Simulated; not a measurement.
Records of electronic-structure calculations.

```
Rb3N (model cell, started as anti-ReO3 type): the cell at rest
1.0
     5.89487    0.00000    0.00000
     0.00000    5.89487    0.00000
     0.00000    0.00000    5.89487
N Rb
1 3
Direct
  0.00000 0.00000 0.00000
  0.50000 0.00000 0.00000
  0.00000 0.50000 0.00000
  0.00000 0.00000 0.50000
# method: DFT r2SCAN, scalar-relativistic, plane waves, PAW
# program: unnamed code
# settings of one run: cutoff 500 eV, 6×6×6 k-mesh, Methfessel-Paxton occupations, smearing width 0.15 eV
# cost: 4 runs, 97 s in all on 4 threads of Arm Neoverse N1, shared host (the runs of this entry)
# notes: The structure was built from a prototype and need not be the compound’s stable phase. The starting cell was built on a prototype and not taken from a measurement, so the phase need not exist.
# space group after relaxation (within 0.01 Å): Pm-3m
# lattice constant a: 5.895 Å
# lattice constant b: 5.895 Å
# lattice constant c: 5.895 Å
# volume per atom: 51.2 Å³
```

[Logs are printed without paths, hosts, clocks, repeated set-up lines and the standing remarks that a program may print on its own settings, such as how far it seeks lower states.]

[Hosts, paths, dates, database ids (printed as entryN), source tags and the programs' standing remarks are cut or masked in the printed files.]
